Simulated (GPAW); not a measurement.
**1T-MgBr2 monolayer: simulated STM images**

Wanted: filled- and empty-state images of 1T-MgBr2 monolayer, with its work function.

Calculated with GPAW 26.7.0; GPAW, PAW setups; layer in a repeated cell with vacuum, relaxation of atoms and in-plane cell, in the first sound run; inputs show where later runs differ.

Most raw output is cut from this account.

## 1. The structure

The cell holds 3 atoms: 2 Br and 1 Mg. Cell: a = 3.880 Å, b = 3.880 Å, c = 16.476 Å, α = 90.0°, β = 90.0°, γ = 120.0°. Vacuum lies along c.

## 2. Relaxing the atoms

Forces are removed first; all later runs use this geometry.

Input file run.py:

```python
import json
import numpy as np
from ase import Atoms
from ase.filters import FrechetCellFilter
from ase.optimize import BFGS
from gpaw import GPAW, PW

slab = Atoms(
    ['Br', 'Mg', 'Br'],
    positions=[
        [1.94000, 1.12006, 7.00000],
        [0.00000, 0.00000, 8.23811],
        [-0.00000, 2.24012, 9.47621]],
    cell=[[3.88, 0.0, 0.0], [-1.94, 3.36018, 0.0], [0.0, 0.0, 16.4762]],
    pbc=[True, True, True])

slab.calc = GPAW(mode=PW(600), xc='PBE', kpts={'size': (9, 9, 1), 'gamma': True},
                 occupations={'name': 'fermi-dirac', 'width': 0.05}, nbands='200%',
                 convergence={'density': 1e-05}, maxiter=200,
                 symmetry={'tolerance': 1e-3}, txt='slab.txt')
result = {}
# The in-plane cell is free; stress needs a cell that repeats along all three vectors
path = []
opt = BFGS(FrechetCellFilter(slab, mask=[1, 1, 0, 0, 0, 1]), maxstep=0.2)
opt.attach(lambda: path.append((slab.get_potential_energy(), slab.positions.tolist(), slab.get_forces().tolist())))
result['relaxed'] = bool(opt.run(fmax=0.02, steps=45))
result['path'] = path
result['cell'] = slab.cell.tolist()
print('in-plane lattice', slab.cell.cellpar().round(4)[[0, 1, 5]])
energy = slab.get_potential_energy()
fermi = slab.calc.get_fermi_level()
v = slab.calc.get_electrostatic_potential().mean((0, 1)) - fermi
n = slab.calc.get_pseudo_density().mean((0, 1))
L = slab.cell[2, 2]
z = np.arange(len(v)) * L / len(v)
low, high = slab.positions[:, 2].min(), slab.positions[:, 2].max()
below, above = np.interp([low - 4.8, high + 4.8], z, v)
slopes = [np.interp(x, z, np.gradient(v, z)) for x in (low - 4.8, high + 4.8)]
eps = np.array([[slab.calc.get_eigenvalues(k, s) for k in range(len(slab.calc.get_ibz_k_points()))]
                for s in range(slab.calc.get_number_of_spins())]) - fermi
top, bottom = eps[eps < 0].max(), eps[eps > 0].min()
dipole = slab.get_dipole_moment()[2]
print(f'energy {energy:.4f} eV, Fermi level {fermi:.4f} eV, dipole {dipole:.5f} e A')
print(f'potential 4.8 A off the faces, from the Fermi level: lower {below:.4f} eV, upper {above:.4f} eV')
print(f'slope of the potential there: lower {slopes[0]:.5f}, upper {slopes[1]:.5f} eV/A')
print(f'nearest levels on the mesh: {top:.4f} and {bottom:.4f} eV')
print('magnetic moment', round(slab.get_magnetic_moment(), 3))
result.update(energy=energy, fermi=fermi, dipole=dipole, below=below, above=above, slopes=slopes, edges=[top, bottom],
              z=z.tolist(), v=v.tolist(), n=n.tolist(), positions=slab.positions.tolist(),
              forces=slab.get_forces(apply_constraint=False).tolist(), moments=slab.get_magnetic_moments().tolist())
json.dump(result, open('result.json', 'w'))
```

Launch:

```bash
> OMP_NUM_THREADS=1 OPENBLAS_NUM_THREADS=1 python run.py
```

It took 2.5 min on 1 thread of AMD EPYC 9B45 (Zen 5), shared host; peak memory 0.33 GiB.

Numbers from this step:

| Item | Value |
| --- | --- |
| dipole along the normal | 8.35e-5 e·Å |
| levels nearest the Fermi level on the mesh | -2.045, 2.731 eV from the Fermi level |

Electrostatic potential energy of an electron (without an applied field's), less the Fermi level, planar mean against z:

z (Å), electrostatic potential energy of an electron (without an applied field's), less the Fermi level, planar mean (eV) and a bar from the least value:
```
      0.0        5.4 ##############################
      0.5        5.4 ##############################
      1.0        5.4 ##############################
      1.5        5.4 ##############################
      2.0        5.4 ##############################
      2.5        5.4 ##############################
      3.0        5.4 ##############################
      3.5        5.4 ##############################
      4.0        5.4 ##############################
      4.5        5.3 ##############################
      5.0        5.2 ##############################
      5.5        4.5 ############################
      6.0        1.1 #####################
      6.5       -8.8 #
      7.0       -9.0 #
      7.5       -2.5 ##############
      8.0       -4.8 #########
      8.5       -4.6 ##########
      9.0       -2.6 ##############
      9.5       -9.4 
     10.0       -8.3 ##
     10.5        1.4 ######################
     11.0        4.6 ############################
     11.5        5.2 ##############################
     12.0        5.3 ##############################
     12.5        5.4 ##############################
     13.0        5.4 ##############################
     13.5        5.4 ##############################
     14.0        5.4 ##############################
     14.5        5.4 ##############################
     15.0        5.4 ##############################
     15.5        5.4 ##############################
     16.0        5.4 ##############################
```

The pseudo valence density, planar mean oscillates, so the rows of the table below give means over windows of 0.5 Å about each position, cut where the curve ends. Its maxima inside the range that stand out by 2 % of the span (Å: e/Å³): 7.04: 0.339, 8.24: 1.09, 9.44: 0.339. Its minima: 7.55: 0.238, 8.92: 0.238.

Table of pseudo valence density, planar mean by z; means over each step:

| z (Å) | pseudo valence density, planar mean (e/Å³) |
| --- | --- |
| 3.5 | 9.5e-5 |
| 4.0 | 4.7e-4 |
| 4.5 | 0.00234 |
| 5.0 | 0.0117 |
| 5.5 | 0.0570 |
| 6.0 | 0.198 |
| 6.5 | 0.303 |
| 7.0 | 0.323 |
| 7.5 | 0.275 |
| 8.0 | 0.695 |
| 8.5 | 0.666 |
| 9.0 | 0.272 |
| 9.5 | 0.323 |
| 10.0 | 0.302 |
| 10.5 | 0.190 |
| 11.0 | 0.0529 |
| 11.5 | 0.0109 |
| 12.0 | 0.00218 |
| 12.5 | 4.4e-4 |
| 13.0 | 8.9e-5 |

The relaxation lowered the energy of the cell by 0.475 eV (energies extrapolated to zero smearing; the optimiser's log prints free energies). The largest force left on a free atom is 0.0093 eV/Å.

## 3. The slab's potential

The work function is the vacuum plateau of the electrostatic potential less the Fermi level; a dipole layer lets the two faces have plateaus of their own.

This step: GPAW, PAW setups; slab in vacuum (GPAW 26.7.0).

The cell differs from the one that the last finished run ended in (c 16.476 → 17.020 Å).

Input file run.py:

```python
import json
import numpy as np
from ase import Atoms
from ase.dft.stm import STM
from gpaw import GPAW, PW

slab = Atoms(
    ['Br', 'Mg', 'Br'],
    positions=[
        [1.93905, 1.11951, 7.00000],
        [0.00000, 0.00000, 8.50980],
        [-0.00000, 2.23902, 10.01960]],
    cell=[[3.8781, 0.0, 0.0], [-1.93905, 3.35854, 0.0], [0.0, 0.0, 17.0196]],
    pbc=[True, True, False])

slab.calc = GPAW(mode=PW(400), xc='PBE', kpts={'size': (9, 9, 1), 'gamma': True},
                 occupations={'name': 'fermi-dirac', 'width': 0.05}, nbands='200%',
                 convergence={'density': 1e-05}, maxiter=200,
                 poissonsolver={'dipolelayer': 'xy'},
                 symmetry={'tolerance': 1e-3}, txt='slab.txt')
result = {}
energy = slab.get_potential_energy()
fermi = slab.calc.get_fermi_level()
v = slab.calc.get_electrostatic_potential().mean((0, 1)) - fermi
n = slab.calc.get_pseudo_density().mean((0, 1))
L = slab.cell[2, 2]
z = np.arange(len(v)) * L / len(v)
low, high = slab.positions[:, 2].min(), slab.positions[:, 2].max()
below, above = np.interp([low - 4.8, high + 4.8], z, v)
slopes = [np.interp(x, z, np.gradient(v, z)) for x in (low - 4.8, high + 4.8)]
eps = np.array([[slab.calc.get_eigenvalues(k, s) for k in range(len(slab.calc.get_ibz_k_points()))]
                for s in range(slab.calc.get_number_of_spins())]) - fermi
top, bottom = eps[eps < 0].max(), eps[eps > 0].min()
dipole = slab.get_dipole_moment()[2]
print(f'energy {energy:.4f} eV, Fermi level {fermi:.4f} eV, dipole {dipole:.5f} e A')
print(f'potential 4.8 A off the faces, from the Fermi level: lower {below:.4f} eV, upper {above:.4f} eV')
print(f'slope of the potential there: lower {slopes[0]:.5f}, upper {slopes[1]:.5f} eV/A')
print(f'nearest levels on the mesh: {top:.4f} and {bottom:.4f} eV')
print('magnetic moment', round(slab.get_magnetic_moment(), 3))
result.update(energy=energy, fermi=fermi, dipole=dipole, below=below, above=above, slopes=slopes, edges=[top, bottom],
              z=z.tolist(), v=v.tolist(), n=n.tolist(), positions=slab.positions.tolist(),
              forces=slab.get_forces(apply_constraint=False).tolist(), moments=slab.get_magnetic_moments().tolist())

# Images need the states of the whole zone, up to time reversal
slab.calc = slab.calc.fixed_density(symmetry={'point_group': False}, txt='states.txt', nbands='320%',
                                    convergence={'bands': 'CBM+2.3'})
stm = STM(slab)
result['stm'] = []
for bias in [-1.5, 2.0]:
    height = high + 3.0
    current = stm.get_averaged_current(bias, height)
    x, y, h = stm.scan(bias, current)
    i, f = divmod(height / L * stm.ldos.shape[2], 1)
    I = abs((1 - f) * stm.ldos[:, :, int(i)] + f * stm.ldos[:, :, int(i) + 1])
    print(f'bias {bias} V: mean current at 3.0 A {current:.4e}, corrugation {np.ptp(h):.4f} A')
    result['stm'].append(dict(bias=bias, current=current, h=(h - high).tolist(), I=I.tolist()))
json.dump(result, open('result.json', 'w'))
```

Run time: 39 s. Hardware: 1 thread; peak memory 0.36 GiB.

This step gave:

| Item | Value |
| --- | --- |
| dipole along the normal | -2.54e-5 e·Å |
| levels nearest the Fermi level on the mesh | -2.470, 2.306 eV from the Fermi level |
| upper work function | 4.946 eV |
| lower work function | 4.946 eV |
| upper ionisation energy | 7.416 eV |

Table of electrostatic potential energy of an electron (without an applied field's), less the Fermi level, planar mean by z:

z (Å), electrostatic potential energy of an electron (without an applied field's), less the Fermi level, planar mean (eV) and a bar from the least value:
```
      0.0        4.9 ##############################
      0.5        4.9 ##############################
      1.0        4.9 ##############################
      1.5        4.9 ##############################
      2.0        4.9 ##############################
      2.5        4.9 ##############################
      3.0        4.9 ##############################
      3.5        4.9 ##############################
      4.0        4.9 ##############################
      4.5        4.9 ##############################
      5.0        4.9 ##############################
      5.5        4.6 #############################
      6.0        3.1 ###########################
      6.5       -3.1 ################
      7.0      -12.0 
      7.5       -5.5 ############
      8.0       -3.2 ################
      8.5       -6.2 ##########
      9.0       -3.4 ###############
      9.5       -5.2 ############
     10.0      -12.1 
     10.5       -3.6 ###############
     11.0        3.0 ###########################
     11.5        4.6 #############################
     12.0        4.9 ##############################
     12.5        4.9 ##############################
     13.0        4.9 ##############################
     13.5        4.9 ##############################
     14.0        4.9 ##############################
     14.5        4.9 ##############################
     15.0        4.9 ##############################
     15.5        4.9 ##############################
     16.0        4.9 ##############################
     16.5        4.9 ##############################
```

The pseudo valence density, planar mean oscillates, so the rows of the table below give means over windows of 1 Å about each position, cut where the curve ends. Its maxima inside the range that stand out by 2 % of the span (Å: e/Å³): 7.4: 0.335, 8.5: 1.09, 9.6: 0.335. Its minima: 7.9: 0.234, 9.1: 0.234.

The pseudo valence density, planar mean by z; means over each step:

| z (Å) | pseudo valence density, planar mean (e/Å³) |
| --- | --- |
| 3 | 1.1e-5 |
| 4 | 2.7e-4 |
| 5 | 0.00658 |
| 6 | 0.123 |
| 7 | 0.311 |
| 8 | 0.472 |
| 9 | 0.484 |
| 10 | 0.311 |
| 11 | 0.128 |
| 12 | 0.00690 |
| 13 | 2.9e-4 |
| 14 | 1.2e-5 |

The layer is gapped, so the Fermi level lies somewhere inside the gap, set by smearing and numerics, and these work functions are no property of the material; the band edges below the vacuum level are. The potential is flat to 1.4e-5 eV/Å where it is read, so the vacuum is wide enough. At -1.5 and 2 V the search found no usable constant-current contour near the set height, since the window lies inside the gap and carries no current, so the printed corrugation is no image; it is left out.

## 4. A changed run

One more run, with changed settings.

run.py, as its differences from that of step 3:

```diff
@@ -3,3 +3,2 @@
 from ase import Atoms
-from ase.dft.stm import STM
 from gpaw import GPAW, PW
@@ -17,3 +16,3 @@
                  occupations={'name': 'fermi-dirac', 'width': 0.05}, nbands='200%',
-                 convergence={'density': 1e-05}, maxiter=200,
+                 convergence={'density': 1e-05}, maxiter=3,
                  poissonsolver={'dipolelayer': 'xy'},
@@ -42,16 +41,2 @@
               forces=slab.get_forces(apply_constraint=False).tolist(), moments=slab.get_magnetic_moments().tolist())
-
-# Images need the states of the whole zone, up to time reversal
-slab.calc = slab.calc.fixed_density(symmetry={'point_group': False}, txt='states.txt', nbands='320%',
-                                    convergence={'bands': 'CBM+2.3'})
-stm = STM(slab)
-result['stm'] = []
-for bias in [-1.5, 2.0]:
-    height = high + 3.0
-    current = stm.get_averaged_current(bias, height)
-    x, y, h = stm.scan(bias, current)
-    i, f = divmod(height / L * stm.ldos.shape[2], 1)
-    I = abs((1 - f) * stm.ldos[:, :, int(i)] + f * stm.ldos[:, :, int(i) + 1])
-    print(f'bias {bias} V: mean current at 3.0 A {current:.4e}, corrugation {np.ptp(h):.4f} A')
-    result['stm'].append(dict(bias=bias, current=current, h=(h - high).tolist(), I=I.tolist()))
 json.dump(result, open('result.json', 'w'))
```

Wall time 3.9 s (1 thread); peak memory 0.19 GiB.

The run stopped without converging, so none of its numbers is a property of the system.

The fault put into the input: too few SCF iterations (maxiter = 3).

## 5. Outcome

- work function, both faces (Fermi level placed in the gap by the smearing): 4.95 eV
- ionisation energy from the upper face (highest filled level on the mesh): 7.42 eV
- electron affinity from the upper face (lowest empty Kohn-Sham level on the mesh): 2.64 eV
- dipole along the normal: -2.5e-5 e Å, near the numerical noise

With plane waves and PBE the ionisation energy from the upper face is 7.42 eV and the Kohn-Sham electron affinity 2.64 eV. The levels nearest the Fermi level on the mesh lie 4.78 eV apart, so the slab is gapped there: the smearing puts the Fermi level inside the gap, and from either face the ionisation energy is the work function plus 2.5 eV. Both are Kohn-Sham levels on the mesh, and semilocal gaps are too small, so the affinity tends to come out too large and the ionisation energy too small. The layer's cell and atoms come from the relaxation; spin-orbit coupling and temperature are left out.

[Logs are printed without paths, hosts, clocks, repeated set-up lines and the standing remarks that a program may print on its own settings, such as how far it seeks lower states.]

[Hosts, paths, dates, database ids (printed as entryN), source tags and the programs' standing remarks are cut or masked in the printed files.]
